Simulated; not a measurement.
## CuSe2 (1T sheet): how robust is the cRPA U?

Aim: hold the target of a cRPA run on CuSe2 (1T sheet) and move one thing at a time.

Method: constrained RPA on PBE, plane waves, PAW.

### 1. The structure

The cell holds 3 atoms: 1 Cu and 2 Se. Its edges and angles: a = 3.451 Å, b = 3.451 Å, c = 29.782 Å, α = 90.0°, β = 90.0°, γ = 120.0°. Vacuum lies along c.

The structure was relaxed with PBE. The structure was generated from a model, not taken from a measurement. The runs that relaxed it are not among those shown. The program's search for lower electronic states was switched off, so nothing shows that the state found is the lowest. The default PAW set here is soft_2. Its files were made with PBE. The Coulomb interaction is cut off across the vacuum.

### 2. Base: Cu d + anion p, bands v10 to c1, 6×6×1 mesh, medium accuracy

Constrained RPA screens the interaction with every transition except those inside the target bands, which a later many-body model would treat itself.

Contents of input.yaml:

```yaml
crystal:
  lattice:
    - [-2.44019308, 2.44019308, 0.0]
    - [0.0, -2.44019308, 2.44019308]
    - [17.19467229, 17.19467229, 17.19467229]
  atoms:
    - { symbol: Cu, position: [0.0, 0.0, 0.3188334172] }
    - { symbol: Se, position: [0.3333333333, 0.6666666667, 0.3674061846] }
    - { symbol: Se, position: [0.6666666667, 0.3333333333, 0.2702606498] }
  periodic: [true, true, false]
kpoints:
  mp_grid: { grid: [9, 9, 1] }
hamiltonian:
  xc: pbe
scf:
  occupations: { method: gaussian, width: 0.08 }
  n_extra_bands: 19
  max_iter: 150
  lower_state_search: "off"
output:
  crpa:
    kmesh: [6, 6, 1]
    target_bands: [v10, c1]
    projections: [{ species: Cu, l: d, shell: 3 }, { species: Se, l: p, shell: 4 }]
  local_orbitals:
    kmesh: [12, 12, 1]
    orbitals: [{ species: Cu, l: d, shell: 3 }, { species: Se, l: p, shell: 4 }]
    window: { bands: [v10, c1] }
    seedname: lo
```

Command:

```
$ dft run input.yaml --threads 8 --pin off --max-ram 14745MiB --backend cpu --events-out ev --progress --plain --runs-dir out
```

Numbers of over 12 decimals in the logs are rounded to 6 here.

Output:

```text
scf.n_extra_bands = 19 over 26 filled bands (N_el = 51.0): the run solves 45 bands
Engine: dft, aarch64-unknown-linux-gnu
Pseudopotentials: kind: paw
Pseudopotential: Cu, paw, valence charge 19, recommended cutoff 420 eV (normal), Cu.paw
Pseudopotential: Se, paw, valence charge 16, recommended cutoff 420 eV (normal), Se.paw
Functional definition: PBE
  parameter kappa = 0.804
  parameter beta = 0.066725
  exchange = pbe_x(kappa = kappa, mu = beta*pi^2/3)
  correlation = pbe_c(beta = beta)
Crystal: 3 atoms, lattice volume = 307.159 Å³
Basis set: ecut = 420 eV, 5943 PW (Γ)
Bands: 45, of which v1, the nominal top of the filled ones, is band 26 counted from 1 (25 counted from 0)
Symmetry: 12 space group operations
Space group: P-3m1 (ITA 164), of the structure as read, at distance tolerance 6.7e-5 Å
k-points: 12 of 81
Non-local potential: Cu, projectors of the file, l = 0: 3, l = 1: 2, l = 2: 3, l = 3: 1
Non-local potential: Se, projectors of the file, l = 0: 2, l = 1: 2, l = 2: 3, l = 3: 1
PAW form: soft (Blöchl's): semilocal exchange-correlation on the pseudo side does not see the compensation charge
PAW one-centre angular grid: Cu, 590 points (default); XC on 64 Gauss nodes
PAW one-centre angular grid: Se, 590 points (default); XC on 64 Gauss nodes
Initial density: superposition of atomic densities (neutral atoms: chi_scale 0, normalization atom), corrected by the library's trained network
Initial wavefunctions: pseudopotential atomic-orbital guess
Functional: x = pbe(κ = 0.804, μ = 0.219515), c = pbe(β = 0.066725)
SCF iter   1: F=—  HF=-17562.851815 eV  |F-HF|=—  |Δ(HF+E_count)|=         —  Δρ=1.95e-3  dr2=1.19e-2  ethr=1.77e-3  ⟨swp⟩=10.6  Hψ=3327  notcnv=0  defer=98
preconditioner: auto → LDOS  [metal: Δε(μ)=0.016 eV  Ē_g=13.576 eV  σ=0.080 eV  W_gap=0.11  n_scr=18 (ndim 8)  ℏωp=10.2 eV  f_vac=0.777  D(μ)=3.79/eV (n_scr^D=14)  β→1.0]
SCF iter   2: F=—  HF=-17562.845318 eV  |F-HF|=—  |Δ(HF+E_count)|=   6.50e-3  Δρ=1.36e-3  dr2=6.33e-3  ethr=2.33e-5  ⟨swp⟩=3.3  Hψ=1076  notcnv=0  defer=164
SCF iter   3: F=—  HF=-17562.844624 eV  |F-HF|=—  |Δ(HF+E_count)|=   6.95e-4  Δρ=7.51e-4  dr2=2.04e-3  ethr=1.24e-5  ⟨swp⟩=2.0  Hψ=518  notcnv=0  defer=164
SCF iter   4: F=—  HF=-17562.844805 eV  |F-HF|=—  |Δ(HF+E_count)|=   1.82e-4  Δρ=3.65e-4  dr2=3.76e-4  ethr=4.00e-6  ⟨swp⟩=2.1  Hψ=538  notcnv=0  defer=164
SCF iter   5: F=—  HF=-17562.844807 eV  |F-HF|=—  |Δ(HF+E_count)|=   2.00e-6  Δρ=6.90e-5  dr2=2.05e-5  ethr=7.36e-7  ⟨swp⟩=3.5  Hψ=796  notcnv=0  defer=164
SCF iter   6: F=—  HF=-17562.844854 eV  |F-HF|=—  |Δ(HF+E_count)|=   4.66e-5  Δρ=8.75e-5  dr2=1.81e-5  ethr=4.02e-8  ⟨swp⟩=2.2  Hψ=821  notcnv=0  defer=164
[...]
Free energy (F): -17562.844858 eV
Harris-Foulkes:  -17562.844858 eV  (|F-HF|=9.24e-8)
Internal energy: -17562.832649 eV  (E = F + TS)
E sigma→0 (E₀):  -17562.838754 eV
Entropy (-TS):   -0.012209 eV (-4.070 meV/atom)
Fermi energy:    -5.420328 eV
--- Per-component energies (eV) ---
  E_band       = -1994.324230
  E_kinetic    = 532.463621
  E_local      = -147061.093630  (includes V_loc(G=0)·N_el)
  E_nonlocal   = -803.900935
  E_hartree    = 72828.159703
  E_xc         = -296.283928
  E_vxc        = -309.655512  (∫ρ·V_xc dr)
  E_paw        = -5482.459913  (= ΣΔE_a)
  E_vpaw       = -8.462166  (= ΣTr[D̂ρ^β])
  E_aug_tail   = -0.000904  (compensation charges beyond the density's cutoff)
  E_ewald      = 62720.283338
  E_smearing   = -0.012209  (= −TS)
  E_closure    = 0.000000  (closes the sum)
  Σ components = -17562.844858   (vs F -17562.844858, Δ=0.00e0)
--- Band table (eV; the first three rows and the last of 12) ---
  k-point 0: bands = [... 22 lower, -6.7863, -4.9026, -4.9026, -4.0800, -4.0800, -1.0004, -0.3838, 0.3418, ... 15 higher]
  k-point 1: bands = [... 22 lower, -6.6085, -5.7690, -5.1677, -4.8529, -4.1646, -0.6602, -0.2071, 0.6163, ... 15 higher]
  k-point 2: bands = [... 22 lower, -7.1251, -6.5250, -5.8088, -5.7788, -4.3470, -0.0223, 0.1819, 0.5165, ... 15 higher]
  k-point 11: bands = [... 22 lower, -8.5424, -7.8216, -7.8216, -5.5898, -5.5898, -0.4156, 1.7850, 1.7850, ... 15 higher]
  the weakly bound empty levels are not read free of the cell's end (no_gap_told)
--- cRPA (band scheme, projected local orbitals): target bands 17..27 (1-based), 11 Wannier function(s), 6×6×1 mesh, 54 bands' worth read of 59 solved, ecut_chi 136.0 eV, v(q+G=0) probe_charge, pair densities all_electron ---
  bands read: the sum over 54 bands ends inside a degenerate multiplet in 2 slots, whose members it reads at an even weight; the widest, k=14: bands 54 to 55 (counted from 1) at 1/2 each
  χ-basis size per q: N_G = 1095..1143
  window electrons = 19.0000, filled by tetrahedron_uncorrected; constrained ε̄⁻¹(q = 0, 0) head = 0.776243; min gauge Gram eig = 0.6509
  Kanamori averages over each shell's own Wannier functions (sites counted from 0, functions from 1):
  Each shell's averages of U are screened by what lies outside the whole window alone: parameters of one model of all the shells.
    Site 0, 3D, 5 of 5 d orbitals (Wannier functions 1, 2, 3, 4, 5; wannier90's mr 1, 2, 3, 4, 5):
      screened: U = 9.8013 eV, U' = 8.2156 eV, J = 0.7929 eV
      screened, to within: U = 1.6e-2 eV, U' = 1.6e-2 eV, J = 1.4e-3 eV
      bare: V = 27.4467 eV, V' = 25.5400 eV, J = 0.9509 eV
    Site 1, 4P, 3 of 3 p orbitals (Wannier functions 6, 7, 8; wannier90's mr 1, 2, 3):
      screened: U = 5.6203 eV, U' = 4.7301 eV, J = 0.3997 eV
      screened, to within: U = 1.3e-2 eV, U' = 1.3e-2 eV, J = 7.4e-4 eV
      bare: V = 11.2036 eV, V' = 9.8477 eV, J = 0.6010 eV
    Site 2, 4P, 3 of 3 p orbitals (Wannier functions 9, 10, 11; wannier90's mr 1, 2, 3):
      screened: U = 5.6203 eV, U' = 4.7301 eV, J = 0.3997 eV
      screened, to within: U = 1.3e-2 eV, U' = 1.3e-2 eV, J = 7.4e-4 eV
      bare: V = 11.2036 eV, V' = 9.8477 eV, J = 0.6010 eV
  Hermiticity witness max|P − P†| over intra, direct and exchange elements: 1.95e-14 eV (screened), 3.55e-15 eV (bare)
  Reality witness max|Im| over intra, direct and exchange elements: 2.22e-11 eV (screened), 2.94e-12 eV (bare)
[key lines of the parts left out:]
SCF converged after 9 iterations
```

It took 9.5 min on 8 threads of Arm Neoverse V2, shared host; peak memory 3.2 GiB.

Numbers from this step:

```yaml
u: 9.801 eV
u_prime_inter_orbital: 8.216 eV
j: 0.7929 eV
bare_v: 27.45 eV
bare_j: 0.9509 eV
stated_bound_on_u: 0.01595 eV
u_over_bare_v: 0.3571
electrons_in_the_window: 19.00
head_of_the_constrained_inverse_dielectric_matrix: 0.7762
least_eigenvalue_of_the_projection_s_overlap: 0.6509
target_functions: 11
bands_in_the_sums: 54
r_m_s_miss_of_the_model_bands: 2.24e-4 eV
width_of_the_target_bands: 7.327 eV
weight_of_the_projected_orbitals_in_the_window: 0.9568
```

On the Cu d shell, screening brings the on-site interaction from 27.4 eV down to U = 9.80 eV.

### 3. Changed: 3×3×1 mesh

input.yaml, the sections that differ from step 2:

```yaml
output:
  crpa:
    kmesh: [3, 3, 1]
    target_bands: [v10, c1]
    projections: [{ species: Cu, l: d, shell: 3 }, { species: Se, l: p, shell: 4 }]
# crystal, kpoints, hamiltonian, scf: as in step 2
```

Output:

```text
[...]
Crystal: 3 atoms, lattice volume = 307.159 Å³
Basis set: ecut = 420 eV, 5943 PW (Γ)
Bands: 45, of which v1, the nominal top of the filled ones, is band 26 counted from 1 (25 counted from 0)
Symmetry: 12 space group operations
[...]
k-points: 12 of 81
[...]
SCF iter   1: F=—  HF=-17562.851815 eV  |F-HF|=—  |Δ(HF+E_count)|=         —  Δρ=1.95e-3  dr2=1.19e-2  ethr=1.77e-3  ⟨swp⟩=10.6  Hψ=3327  notcnv=0  defer=98
[...]
SCF iter   9: F=-17562.844858 eV  HF=-17562.844858 eV  |F-HF|=9.24e-8  |Δ(HF+E_count)|=   3.85e-8  Δρ=6.56e-6  dr2=9.09e-8  ethr=1.96e-10  ⟨swp⟩=20.1  Hψ=3965  notcnv=0
SCF 1 converged in 9 iterations: F = -17562.844858 eV  dr2 = 9.09e-8
[...]
NSCF: frozen V_eff on 3 k-points
[...]
cRPA screening: q 1/9
cRPA screening: q 2/9
cRPA screening: q 6/9 (q-point 5)
cRPA screening: q 8/9 (q-point 6)
SCF converged after 9 iterations
[...]
k-point 2: bands = [... 22 lower, -7.1251, -6.5250, -5.8088, -5.7788, -4.3470, -0.0223, 0.1819, 0.5165, ... 15 higher]
  k-point 11: bands = [... 22 lower, -8.5424, -7.8216, -7.8216, -5.5898, -5.5898, -0.4156, 1.7850, 1.7850, ... 15 higher]
  the weakly bound empty levels are not read free of the cell's end (no_gap_told)
[...]
χ-basis size per q: N_G = 1095..1143
[...]
screened: U = 9.4567 eV, U' = 7.8713 eV, J = 0.7925 eV
      screened, to within: U = 1.8e-2 eV, U' = 1.8e-2 eV, J = 1.6e-3 eV
      bare: V = 27.4617 eV, V' = 25.5550 eV, J = 0.9507 eV
    Site 1, 4P, 3 of 3 p orbitals (Wannier functions 6, 7, 8; wannier90's mr 1, 2, 3):
      screened: U = 5.4802 eV, U' = 4.5705 eV, J = 0.4069 eV
      screened, to within: U = 1.3e-2 eV, U' = 1.3e-2 eV, J = 9.6e-4 eV
      bare: V = 11.4208 eV, V' = 10.0419 eV, J = 0.6098 eV
    Site 2, 4P, 3 of 3 p orbitals (Wannier functions 9, 10, 11; wannier90's mr 1, 2, 3):
      screened: U = 5.4802 eV, U' = 4.5705 eV, J = 0.4069 eV
      screened, to within: U = 1.3e-2 eV, U' = 1.3e-2 eV, J = 9.6e-4 eV
      bare: V = 11.4208 eV, V' = 10.0419 eV, J = 0.6098 eV
[...]
[key lines of the parts left out:]
Free energy (F): -17562.844858 eV
Fermi energy:    -5.420328 eV
```

The job ended after 62 s (8 threads; peak memory 3 GiB).

This step gave:

```
U                                                 : 9.457 eV
U prime (inter-orbital)                           : 7.871 eV
J                                                 : 0.7925 eV
bare V                                            : 27.46 eV
bare J                                            : 0.9507 eV
stated bound on U                                 : 0.01720 eV
U over bare V                                     : 0.3444
electrons in the window                           : 19.00
head of the constrained inverse dielectric matrix : 0.6873
least eigenvalue of the projection's overlap      : 0.6751
target functions                                  : 11
bands in the sums                                 : 54
width of the target bands                         : 7.327 eV
weight of the projected orbitals in the window    : 0.9568
```

On the Cu d shell, screening brings the on-site interaction from 27.5 eV down to U = 9.46 eV.

### 4. Changed: accuracy high

Edit input.yaml of step 3 so:

```diff
@@ -21,4 +21,5 @@
   crpa:
-    kmesh: [3, 3, 1]
+    kmesh: [6, 6, 1]
     target_bands: [v10, c1]
     projections: [{ species: Cu, l: d, shell: 3 }, { species: Se, l: p, shell: 4 }]
+    accuracy: high
```

Output:

```text
[...]
Crystal: 3 atoms, lattice volume = 307.159 Å³
Basis set: ecut = 420 eV, 5943 PW (Γ)
Bands: 45, of which v1, the nominal top of the filled ones, is band 26 counted from 1 (25 counted from 0)
Symmetry: 12 space group operations
[...]
k-points: 12 of 81
[...]
screened: U = 5.6204 eV, U' = 4.7302 eV, J = 0.3997 eV
      screened, to within: U = 1.5e-3 eV, U' = 1.5e-3 eV, J = 9.9e-5 eV
      bare: V = 11.2036 eV, V' = 9.8477 eV, J = 0.6010 eV
    Site 2, 4P, 3 of 3 p orbitals (Wannier functions 9, 10, 11; wannier90's mr 1, 2, 3):
      screened: U = 5.6204 eV, U' = 4.7302 eV, J = 0.3997 eV
      screened, to within: U = 1.5e-3 eV, U' = 1.5e-3 eV, J = 9.9e-5 eV
      bare: V = 11.2036 eV, V' = 9.8477 eV, J = 0.6010 eV
[...]
[key lines of the parts left out:]
SCF converged after 9 iterations
Free energy (F): -17562.844858 eV
Fermi energy:    -5.420328 eV
```

The job ended after 11 min (8 threads; peak memory 3.3 GiB; 81 min of CPU time).

Numbers from this step:

| Quantity | Value |
| --- | --- |
| U | 9.802 eV |
| U prime (inter-orbital) | 8.216 eV |
| J | 0.7929 eV |
| bare V | 27.45 eV |
| bare J | 0.9509 eV |
| stated bound on U | 0.001984 eV |
| U over bare V | 0.3571 |
| electrons in the window | 19.00 |
| head of the constrained inverse dielectric matrix | 0.7762 |
| least eigenvalue of the projection's overlap | 0.6509 |
| target functions | 11 |
| bands in the sums | 54 |
| width of the target bands | 7.327 eV |
| weight of the projected orbitals in the window | 0.9568 |

On the Cu d shell, screening brings the on-site interaction from 27.4 eV down to U = 9.80 eV.

### 5. Changed: sums over states on smooth products

Edit input.yaml of step 4 so:

```diff
@@ -24,2 +24,5 @@
     projections: [{ species: Cu, l: d, shell: 3 }, { species: Se, l: p, shell: 4 }]
-    accuracy: high
+    accuracy: sum_over_states
+    pair_densities: pseudo
+    n_empty_bands: 52
+    ecut_chi: 136
```

Output:

```text
[...]
Crystal: 3 atoms, lattice volume = 307.159 Å³
Basis set: ecut = 420 eV, 5943 PW (Γ)
Bands: 45, of which v1, the nominal top of the filled ones, is band 26 counted from 1 (25 counted from 0)
Symmetry: 12 space group operations
[...]
k-points: 12 of 81
[...]
screened: U = 11.7884 eV, U' = 9.9165 eV, J = 0.9329 eV
      bare: V = 27.4467 eV, V' = 25.5400 eV, J = 0.9509 eV
    Site 1, 4P, 3 of 3 p orbitals (Wannier functions 6, 7, 8; wannier90's mr 1, 2, 3):
      screened: U = 5.8666 eV, U' = 4.8164 eV, J = 0.4690 eV
      bare: V = 11.2036 eV, V' = 9.8477 eV, J = 0.6010 eV
    Site 2, 4P, 3 of 3 p orbitals (Wannier functions 9, 10, 11; wannier90's mr 1, 2, 3):
      screened: U = 5.8666 eV, U' = 4.8164 eV, J = 0.4690 eV
      bare: V = 11.2036 eV, V' = 9.8477 eV, J = 0.6010 eV
[...]
[key lines of the parts left out:]
SCF converged after 9 iterations
Free energy (F): -17562.844858 eV
Fermi energy:    -5.420328 eV
```

Run time: 24 s. Hardware: 8 threads; peak memory 1 GiB.

This variant gives U = 11.79 eV against 9.80 eV. It is a finite sum over empty states with no bound on its error and stays out of the table below.

### 6. Changed: one k-point

Edit input.yaml of step 5 so:

```diff
@@ -21,8 +21,4 @@
   crpa:
-    kmesh: [6, 6, 1]
+    kmesh: [1, 1, 1]
     target_bands: [v10, c1]
     projections: [{ species: Cu, l: d, shell: 3 }, { species: Se, l: p, shell: 4 }]
-    accuracy: sum_over_states
-    pair_densities: pseudo
-    n_empty_bands: 52
-    ecut_chi: 136
```

Output:

```text
[...]
Crystal: 3 atoms, lattice volume = 307.159 Å³
Basis set: ecut = 420 eV, 5943 PW (Γ)
Bands: 45, of which v1, the nominal top of the filled ones, is band 26 counted from 1 (25 counted from 0)
Symmetry: 12 space group operations
[...]
k-points: 12 of 81
[...]
screened: U = 3.4895 eV, U' = 2.4586 eV, J = 0.4513 eV
      screened, to within: U = 1.1e-2 eV, U' = 1.1e-2 eV, J = 2.0e-3 eV
      bare: V = 13.9777 eV, V' = 12.4951 eV, J = 0.7175 eV
    Site 2, 4P, 3 of 3 p orbitals (Wannier functions 9, 10, 11; wannier90's mr 1, 2, 3):
      screened: U = 3.4895 eV, U' = 2.4586 eV, J = 0.4513 eV
      screened, to within: U = 1.1e-2 eV, U' = 1.1e-2 eV, J = 2.0e-3 eV
      bare: V = 13.9777 eV, V' = 12.4951 eV, J = 0.7175 eV
[...]
[key lines of the parts left out:]
SCF converged after 9 iterations
Free energy (F): -17562.844858 eV
Fermi energy:    -5.420328 eV
```

Run time: 11 s. Hardware: 8 threads; peak memory 2.7 GiB.

The run ended normally, though the input holds a fault or crude settings.

The fault put into this input: one k-point. It printed U = 6.75 eV, which is no property of the model meant.

### 7. Changed: r2SCAN

This step: constrained RPA on r2SCAN, plane waves, PAW.

Edit input.yaml of step 6 so:

```diff
@@ -13,3 +13,3 @@
 hamiltonian:
-  xc: pbe
+  xc: r2scan
 scf:
@@ -21,3 +21,3 @@
   crpa:
-    kmesh: [1, 1, 1]
+    kmesh: [6, 6, 1]
     target_bands: [v10, c1]
```

Output:

```text
[...]
Crystal: 3 atoms, lattice volume = 307.159 Å³
Basis set: ecut = 500 eV, 7813 PW (Γ), exchange–correlation on 108×108×900 points (64 copies of the dense FFT grid, shifted against one another)
Bands: 45, of which v1, the nominal top of the filled ones, is band 26 counted from 1 (25 counted from 0)
Symmetry: 12 space group operations
[...]
k-points: 12 of 81
[...]
screened: U = 5.9079 eV, U' = 4.9917 eV, J = 0.4118 eV
      screened, to within: U = 1.4e-2 eV, U' = 1.4e-2 eV, J = 7.7e-4 eV
      bare: V = 11.2934 eV, V' = 9.9223 eV, J = 0.6089 eV
    Site 2, 4P, 3 of 3 p orbitals (Wannier functions 9, 10, 11; wannier90's mr 1, 2, 3):
      screened: U = 5.9079 eV, U' = 4.9917 eV, J = 0.4118 eV
      screened, to within: U = 1.4e-2 eV, U' = 1.4e-2 eV, J = 7.7e-4 eV
      bare: V = 11.2934 eV, V' = 9.9223 eV, J = 0.6089 eV
[...]
[key lines of the parts left out:]
SCF converged after 9 iterations
Free energy (F): -17586.985359 eV
Fermi energy:    -5.647380 eV
```

It took 20 min on 8 threads; peak memory 4.1 GiB.

Numbers from this step:

| Quantity | Value |
| --- | --- |
| U | 10.35 eV |
| U prime (inter-orbital) | 8.749 eV |
| J | 0.8041 eV |
| bare V | 27.62 eV |
| bare J | 0.9597 eV |
| stated bound on U | 0.01684 eV |
| U over bare V | 0.3749 |
| electrons in the window | 19.00 |
| head of the constrained inverse dielectric matrix | 0.7881 |
| least eigenvalue of the projection's overlap | 0.6642 |
| target functions | 11 |
| bands in the sums | 54 |
| width of the target bands | 7.528 eV |
| weight of the projected orbitals in the window | 0.9583 |

On the Cu d shell, screening brings the on-site interaction from 27.6 eV down to U = 10.35 eV.

### 8. Side by side

Times are wall times on 8 threads of Arm Neoverse V2, shared host, good to a factor of about two.

| run | bare V (eV) | U (eV) | J (eV) | bound on U (eV) | width (eV) | time |
| --- | --- | --- | --- | --- | --- | --- |
| target window | 27.45 | 9.801 | 0.793 | 0.0160 | 7.33 | 9.5 min |
| 3×3×1 mesh | 27.46 | 9.457 | 0.793 | 0.0172 | 7.33 | 62 s |
| accuracy high | 27.45 | 9.802 | 0.793 | 0.0020 | 7.33 | 11 min |
| r2SCAN | 27.62 | 10.355 | 0.804 | 0.0168 | 7.53 | 20 min |

### 9. Results

```yaml
target_window: U 9.80 eV, J 0.79 eV
3x3x1_mesh: U 9.46 eV, J 0.79 eV
accuracy_high: U 9.80 eV, J 0.79 eV
r2scan: U 10.35 eV, J 0.80 eV
```

In words: 3×3×1 mesh moves U by −0.34 eV at 0.11 times the time. Accuracy high moves U by +0.001 eV (within the solver's bounds, for the mean over orbitals). r2SCAN moves U by +0.55 eV at 2.1 times the time. The printed bound covers the solver alone, not the mesh, and no denser mesh than the base was run. The parent state is non-magnetic and the interaction static (zero frequency); U depends on the window and the orbitals, so it belongs to this model alone. A window that holds the anion p bands defines a model with explicit ligands; its U belongs to that model and is not the U of DFT+U.

[Paths, hosts, dates, memory and timing lines, banners, echoed tables and standing remarks are left out of the program output.]

[Logs are printed without paths, hosts, clocks, repeated set-up lines and the standing remarks that a program may print on its own settings, such as how far it seeks lower states.]

[Runs of the session that timed out or met a known fault of the program may be left out.]

[Hosts, paths, dates, database ids (printed as entryN), source tags and the programs' standing remarks are cut or masked in the printed files.]
